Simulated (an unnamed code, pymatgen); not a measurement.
**Powder patterns of BiB3 with pymatgen**

Wanted: positions, intensities and indices of the lines of BiB3. A made-up structure: cell and coordinates come from a PBE relaxation of a made-up starting structure.

Library: pymatgen 2026.9.24; kinematic powder X-ray diffraction, neutral independent atoms without anomalous dispersion, Lorentz-polarisation factor of an unpolarised beam without monochromator. For the neutron runs: kinematic powder neutron diffraction, constant wavelength, bound coherent scattering lengths of natural elements, Lorentz factor 1/(sin² θ cos θ), nuclear scattering alone.

## Run 1: Mo Kα1 X-rays, λ = 0.7093 Å

run.py:

```python
from pymatgen.analysis.diffraction.xrd import XRDCalculator
from pymatgen.core import Lattice, Structure

s = Structure.from_spacegroup(
    "I4/mmm", Lattice.tetragonal(3.34525, 9.86713),
    ["Bi", "B", "B"],
    [[0, 0, 0],
     [0.5, 0, 0.25],
     [0.5, 0.5, 0]], tol=1e-3)
print(s.composition.formula, "|", len(s), "sites | density %.3f g/cm^3" % s.density)
calc = XRDCalculator(wavelength="MoKa1")
pat = calc.get_pattern(s, two_theta_range=(1, 50))
rows = sorted(zip(pat.y, pat.x, pat.d_hkls, pat.hkls), key=lambda r: -r[0])[:25]
print("the strongest lines\n     I   2theta       d  hkl")
for i, tt, d, hkls in rows:
    print("%6.1f %8.3f %7.4f  " % (i, tt, d) + " ".join("(" + " ".join(map(str, h["hkl"])) + ")x%d" % h["multiplicity"] for h in hkls))
```

```console
$ python run.py
```

```text
Bi2 B6 | 8 sites | density 7.261 g/cm^3
the strongest lines
     I   2theta       d  hkl
 100.0   12.855  3.1681  (1 0 1)x8
  68.0    8.245  4.9336  (0 0 2)x2
  49.6   19.142  2.1330  (1 1 2)x8
  48.1   17.395  2.3453  (1 0 3)x8
  27.4   27.746  1.4791  (2 1 1)x16
  24.6   17.246  2.3654  (1 1 0)x4
  21.4   30.191  1.3618  (2 1 3)x16
  20.7   23.978  1.7073  (1 1 4)x8
  20.4   24.087  1.6997  (1 0 5)x8
  18.3   16.532  2.4668  (0 0 4)x2
  16.7   25.875  1.5841  (2 0 2)x8
  14.2   29.687  1.3844  (2 0 4)x8
  14.2   34.612  1.1922  (2 1 5)x16
  13.2   30.455  1.3503  (1 1 6)x8
  12.5   24.483  1.6726  (2 0 0)x4
  11.3   40.104  1.0344  (3 1 2)x16
   9.3   31.688  1.2990  (1 0 7)x8
   8.7   40.447  1.0259  (2 1 7)x16
   7.2   42.788  0.9722  (3 1 4)x16
   6.7   35.207  1.1727  (2 0 6)x8
   6.7   46.984  0.8897  (3 1 6)x16
   6.3   35.920  1.1501  (2 2 2)x8
   6.3   38.846  1.0665  (2 2 4)x8
   6.0   45.155  0.9237  (3 2 1)x16
   5.6   37.335  1.1080  (3 0 1)x8
```

It took 1.2 s on 4 threads of Arm Neoverse V2, with other jobs on the host, peak memory 0.17 GiB.

25 lines are printed; the strongest is 101 at 12.86° (d = 3.168 Å).

## Run 2: neutrons of λ = 1.594 Å (absorption by B left out)

File run.py:

```python
from pymatgen.analysis.diffraction.neutron import NDCalculator
from pymatgen.core import Lattice, Structure

s = Structure.from_spacegroup(
    "I4/mmm", Lattice.tetragonal(3.34525, 9.86713),
    ["Bi", "B", "B"],
    [[0, 0, 0],
     [0.5, 0, 0.25],
     [0.5, 0.5, 0]], tol=1e-3)
print(s.composition.formula, "|", len(s), "sites | density %.3f g/cm^3" % s.density)
calc = NDCalculator(wavelength=1.594, debye_waller_factors={"Bi": 0.7, "B": 1.05})
pat = calc.get_pattern(s, two_theta_range=(5, 95))
print("2theta      d       I   hkl x multiplicity")
for tt, d, i, hkls in zip(pat.x, pat.d_hkls, pat.y, pat.hkls):
    if i >= 1:
        print("%7.3f %7.4f %7.2f  " % (tt, d, i) + " ".join("(" + " ".join(map(str, h["hkl"])) + ")x%d" % h["multiplicity"] for h in hkls))
```

```console
$ python run.py
```

```text
Bi2 B6 | 8 sites | density 7.261 g/cm^3
2theta      d       I   hkl x multiplicity
 18.593  4.9336    2.43  (0 0 2)x2
 29.141  3.1681    4.07  (1 0 1)x8
 37.700  2.4668   33.63  (0 0 4)x2
 39.380  2.3654    1.16  (1 1 0)x4
 39.732  2.3453    2.28  (1 0 3)x8
 43.883  2.1330  100.00  (1 1 2)x8
 55.655  1.7073    1.27  (1 1 4)x8
 55.926  1.6997    1.26  (1 0 5)x8
 56.914  1.6726   30.44  (2 0 0)x4
 60.415  1.5841    1.11  (2 0 2)x8
 65.208  1.4791    1.98  (2 1 1)x16
 70.298  1.3844   41.56  (2 0 4)x8
 71.643  1.3618    1.73  (2 1 3)x16
 72.350  1.3503   39.56  (1 1 6)x8
 80.509  1.2334    8.30  (0 0 8)x2
 83.906  1.1922    1.42  (2 1 5)x16
 84.733  1.1827   15.35  (2 2 0)x4
```

It took 1.1 s on 4 threads of Arm Neoverse V2, on a shared host, peak memory 0.17 GiB.

17 lines are printed; the strongest is 112 at 43.88° (d = 2.133 Å).

**Reading.** The cell of run 1 is tetragonal, I4/mmm. All indices obey h+k+l=2n, so the lattice is body-centred (I). The space group sets no further condition on zones or rows. Absences alone leave I4, I-4, I4/m, I422, I4mm, I-4m2, I-42m and I4/mmm; intensities must choose among them.

[Logs are printed without paths, hosts, clocks, repeated set-up lines and the standing remarks that a program may print on its own settings, such as how far it seeks lower states.]

[A formula made up here can match a known compound.]
